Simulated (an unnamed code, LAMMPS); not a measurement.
# A ladder of settings on glassy 52SiO2-27Al2O3-10ZnO-10SrO (mol %) (4167 atoms), part 2 of 2

Aim: see how far forces, energy, pressure and gap of glassy 52SiO2-27Al2O3-10ZnO-10SrO (mol %) (4167 atoms) move when the settings change, and what each change costs.

unnamed code; Kohn-Sham DFT, PBE, PAW (set soft_2), localised support functions (medium).

The cell: 651 Si, 676 Al, 131 Zn, 131 Sr and 2578 O. The quench rate of 1000 K/ps far exceeds what a furnace or splat quench reaches. The starting topology of bonds comes from the classical model. Only the Γ point is sampled, in a cell whose shortest periodic width is 37 Å.

So far, gap on the k-mesh (eV): step 9 (what the reference run shows) 1.38. Also density (g/cm³): step 9 3.13.

**10. Structure statistics**

Bonds and neighbours are counted at the geometry of the runs.

Density 3.13 g/cm³, 12.43 Å³ an atom.

Pair distribution functions g(r), in bins of 0.2 Å:

| r (Å) | total | O-O | O-Al | O-Si | O-Sr | O-Zn | Al-Al |
| --- | --- | --- | --- | --- | --- | --- | --- |
| 1.50 | 1.03 | 0.00 | 0.00 | 5.31 | 0.00 | 0.00 | 0.00 |
| 1.70 | 2.87 | 0.00 | 7.57 | 6.98 | 0.00 | 0.00 | 0.00 |
| 1.90 | 0.71 | 0.00 | 2.72 | 0.03 | 0.00 | 4.02 | 0.00 |
| 2.10 | 0.20 | 0.00 | 0.29 | 0.00 | 0.00 | 3.56 | 0.00 |
| 2.30 | 0.05 | 0.02 | 0.10 | 0.01 | 0.09 | 0.52 | 0.00 |
| 2.50 | 0.86 | 1.88 | 0.13 | 0.02 | 2.23 | 0.15 | 0.38 |
| 2.70 | 1.54 | 3.38 | 0.19 | 0.06 | 2.67 | 0.31 | 1.34 |
| 2.90 | 1.12 | 1.86 | 0.33 | 0.27 | 1.36 | 0.42 | 2.22 |
| 3.10 | 1.14 | 1.12 | 0.59 | 0.47 | 0.77 | 0.67 | 3.45 |
| 3.30 | 0.96 | 0.74 | 0.91 | 0.85 | 0.65 | 0.85 | 2.23 |
| 3.50 | 0.89 | 0.63 | 1.14 | 1.23 | 0.71 | 0.82 | 0.83 |
| 3.70 | 0.93 | 0.58 | 1.29 | 1.40 | 0.64 | 1.19 | 0.48 |
| 3.90 | 1.00 | 0.57 | 1.42 | 1.52 | 0.80 | 1.13 | 0.58 |
| 4.10 | 1.10 | 0.61 | 1.61 | 1.79 | 0.95 | 1.33 | 0.66 |
| 4.30 | 1.15 | 0.75 | 1.70 | 1.51 | 0.99 | 1.44 | 0.82 |
| 4.50 | 1.01 | 0.96 | 1.17 | 0.92 | 1.10 | 1.58 | 0.86 |
| 4.70 | 0.99 | 1.23 | 0.76 | 0.69 | 1.32 | 0.99 | 0.99 |
| 4.90 | 1.01 | 1.41 | 0.63 | 0.64 | 1.35 | 0.75 | 1.00 |
| 5.10 | 1.02 | 1.40 | 0.63 | 0.65 | 1.25 | 0.70 | 1.19 |
| 5.30 | 1.01 | 1.26 | 0.74 | 0.82 | 1.05 | 0.70 | 1.15 |
| 5.50 | 0.97 | 1.07 | 0.80 | 0.88 | 0.81 | 0.82 | 1.31 |
| 5.70 | 0.97 | 0.92 | 0.98 | 1.04 | 0.74 | 0.88 | 1.12 |
| 5.90 | 0.96 | 0.80 | 1.11 | 1.12 | 0.73 | 0.98 | 1.09 |
| 6.10 | 0.96 | 0.80 | 1.15 | 1.15 | 0.80 | 1.11 | 0.86 |
| 6.30 | 0.97 | 0.80 | 1.19 | 1.17 | 0.88 | 1.12 | 0.75 |
| 6.50 | 0.99 | 0.84 | 1.19 | 1.15 | 0.92 | 1.22 | 0.80 |
| 6.70 | 1.01 | 0.93 | 1.12 | 1.06 | 1.06 | 1.08 | 0.89 |
| 6.90 | 1.02 | 1.04 | 1.01 | 0.97 | 1.15 | 1.12 | 1.00 |

Bonds by pair of elements; cutoffs follow the first minimum of g(r), held within bounds set by covalent radii, and pairs that aren't listed don't count as bonded:

| pair A-B | cutoff (Å) | bonds | mean length (Å) | spread (Å) | shortest (Å) | B about A | A about B |
| --- | --- | --- | --- | --- | --- | --- | --- |
| O-Al | 2.38 | 2855 | 1.79 | 0.111 | 1.60 | 1.11 | 4.22 |
| O-Si | 2.12 | 2604 | 1.61 | 0.044 | 1.50 | 1.01 | 4 |
| O-Sr | 3.27 | 897 | 2.76 | 0.218 | 2.38 | 0.348 | 6.85 |
| O-Zn | 2.5 | 549 | 2.04 | 0.109 | 1.87 | 0.213 | 4.19 |

How many atoms have how many bonded neighbours:

| element | mean | 1 | 2 | 3 | 4 | 5 | 6 | 7 | 8 | 9 | 10 |
| --- | --- | --- | --- | --- | --- | --- | --- | --- | --- | --- | --- |
| Al | 4.22 | 0 | 0 | 0 | 539 | 123 | 14 | 0 | 0 | 0 | 0 |
| O | 2.68 | 1 | 1028 | 1353 | 191 | 5 | 0 | 0 | 0 | 0 | 0 |
| Si | 4 | 0 | 0 | 0 | 651 | 0 | 0 | 0 | 0 | 0 | 0 |
| Sr | 6.85 | 0 | 0 | 0 | 4 | 11 | 41 | 36 | 25 | 12 | 2 |
| Zn | 4.19 | 0 | 0 | 11 | 86 | 32 | 2 | 0 | 0 | 0 | 0 |

Oxygen atoms by the number of network formers (Si, P, Ge, B, Al, As, Ga) bound to them:

| network formers bound to O | O atoms | per cent |
| --- | --- | --- |
| 0 | 3 | 0.1 |
| 1 | 217 | 8.4 |
| 2 | 1843 | 71.5 |
| 3 | 504 | 19.6 |
| 4 | 11 | 0.4 |

Network units: each former by its oxygen neighbours and how many of them bridge to another former:

| former | O neighbours | bridging O | atoms |
| --- | --- | --- | --- |
| Si | 4 | 2 | 17 |
| Si | 4 | 3 | 128 |
| Si | 4 | 4 | 506 |
| Al | 4 | 3 | 48 |
| Al | 4 | 4 | 491 |
| Al | 5 | 4 | 7 |
| Al | 5 | 5 | 116 |
| Al | 6 | 6 | 14 |

Rings of the network by King's shortest-path rule, up to 12 atoms, one path for each pair of neighbours; H, halogens, alkali and alkaline-earth atoms are left out, and the last column divides by all other atoms, bonded or not:

| ring size (atoms) | rings | per network atom |
| --- | --- | --- |
| 4 | 303 | 0.075 |
| 6 | 626 | 0.155 |
| 8 | 1179 | 0.292 |
| 10 | 1365 | 0.338 |
| 12 | 845 | 0.209 |

First main peaks of g(r), for some of the pairs, lie near 2.7 Å (O-O), 1.8 Å (O-Al), 1.6 Å (O-Si), 2.6 Å (O-Sr), 2.0 Å (O-Zn) and 3.1 Å (Al-Al). Counting bonds as in the table, 80 % of Al atoms have 4, 52 % of O atoms have 3, all Si atoms have 4 and 31 % of Sr atoms have 6 bonded neighbours. Counting bonds to Si and Al alone, not to Zn, 72 % of the oxygens join two of these atoms and 8 % one; 20 % join three; 0 % join four; 0 % join none. The commonest Al unit has 4 oxygens, 4 of them shared with other formers (491 of 676 atoms). Rings of 10 atoms are the most common (32 % of those counted); sizes run from 4 to 12, where the search stops.

The surroundings of O3855, which has 4 bonded neighbours where the commonest count for O is 3, nearest first, numbered as they follow in the input and with coordinates relative to it.

| atom | x | y | z | distance (Å) | bonds | Löwdin charge (e) | Fx | Fy | Fz (eV/Å) |
| --- | --- | --- | --- | --- | --- | --- | --- | --- | --- |
| O3855 | 0.00 | 0.00 | 0.00 | 0.00 | 4 | -0.83 | -0.61 | 0.10 | 0.64 |
| Al1139 | -0.38 | -0.52 | -1.67 | 1.79 | 5 | 1.34 | 0.01 | 0.37 | -0.77 |
| Al1099 | 1.37 | 0.16 | 1.15 | 1.80 | 5 | 1.33 | 0.67 | 0.80 | 0.14 |
| Al1189 | -0.38 | 1.91 | -0.16 | 1.96 | 6 | 1.28 | 0.63 | 0.10 | 0.11 |
| Al1233 | -1.37 | 0.11 | 1.80 | 2.26 | 5 | 1.37 | 0.36 | 0.08 | 0.38 |
| O3943 | -1.09 | 1.19 | -1.86 | 2.46 | 3 | -0.83 | 0.72 | -0.64 | 0.73 |
| O3614 | 0.28 | -0.48 | 2.44 | 2.50 | 3 | -0.81 | -0.34 | 0.37 | -0.48 |
| O3742 | 0.78 | 1.93 | 1.54 | 2.59 | 3 | -0.83 | -0.44 | -0.38 | -0.74 |
| O1809 | -1.79 | 1.61 | 0.95 | 2.59 | 3 | -0.86 | 0.35 | -0.35 | -0.15 |
| O3920 | 1.16 | -1.56 | -1.72 | 2.59 | 3 | -0.83 | -0.88 | 0.04 | 0.52 |
| O2021 | 1.47 | 1.98 | -1.01 | 2.67 | 3 | -0.80 | -0.62 | -0.29 | -0.27 |
| O3963 | -0.61 | -2.66 | 0.29 | 2.75 | 2 | -0.81 | 1.00 | 0.04 | -0.65 |
| Al866 | 1.00 | -2.62 | -0.21 | 2.82 | 5 | 1.33 | 1.44 | -0.59 | -0.69 |
| O2540 | 2.21 | -1.63 | 0.72 | 2.83 | 3 | -0.78 | -0.85 | 0.44 | 0.68 |

The column of bonds counts only the pairs O-Al within 2.38 Å, O-Si within 2.12 Å, O-Sr within 3.27 Å, O-Zn within 2.50 Å; other neighbours, such as metal atoms beside each other in a compound, aren't counted, and periodic images can show an atom twice.

**11. Outcome**

| Quantity | Value |
| --- | --- |
| free energy per atom | -754.4493 eV/atom |
| pressure | 8.323 GPa |
| r.m.s. force component | 0.7897 eV/Å |
| gap (highest filled to lowest empty level) | 1.385 eV |
| wall time of the 3 DFT runs | 13 min |

Changes of model move the forces as follows: dispersion D3(BJ)+ATM (1.0 %) and functional revPBE (5.4 %). No finished run tests a denser k-mesh on its own, so convergence there is open.

The highest filled and lowest empty levels differ by 1.38 eV (at Γ alone); a semilocal functional tends to put such gaps too low. In a disordered cell it changes from sample to sample, and tail or defect levels can set it. Counting bonds as in the table, 80 % of Al atoms have 4, 52 % of O atoms have 3, all Si atoms have 4 and 31 % of Sr atoms have 6 bonded neighbours.

Caveats: The geometry was minimised with a classical potential after classical dynamics and isn't relaxed at this level: its force components are 0.79 eV/Å r.m.s. The classical run held zero pressure, yet DFT finds 8.3 GPa in this frame, which points to a density or bond lengths far off those of this functional.

Wall times in the study that this comes from, which may hold more runs than are used here (Sr131Al676Zn131Si651O2578, 4167 atoms), on shared hosts:

| program | run | level | k-mesh | cutoff | hardware | runs | wall time |
| --- | --- | --- | --- | --- | --- | --- | --- |
| unnamed code | SCF and DOS | PBE, medium-accuracy support functions | 1×1×1 | 464 eV | 1 × NVIDIA GB200 with 32 threads of Arm Neoverse V2 | 1 | 4.3 min |
| unnamed code | SCF and DOS | revPBE, medium-accuracy support functions | 1×1×1 | 464 eV | 1 × NVIDIA GB200 with 32 threads of Arm Neoverse V2 | 1 | 4.3 min |
| unnamed code | SCF and DOS (ended with an error) | PBE, medium-accuracy support functions | 1×1×1 | – | 1 × NVIDIA GB200 with 32 threads of Arm Neoverse V2 | 2 | 6.7 to 9.5 s each |
| unnamed code | SCF and DOS | PBE+D3(BJ), medium-accuracy support functions | 1×1×1 | 464 eV | 1 × NVIDIA GB200 with 32 threads of Arm Neoverse V2 | 1 | 4.6 min |

[Hosts, paths, dates, database ids (printed as entryN), source tags and the programs' standing remarks are cut or masked in the printed files.]
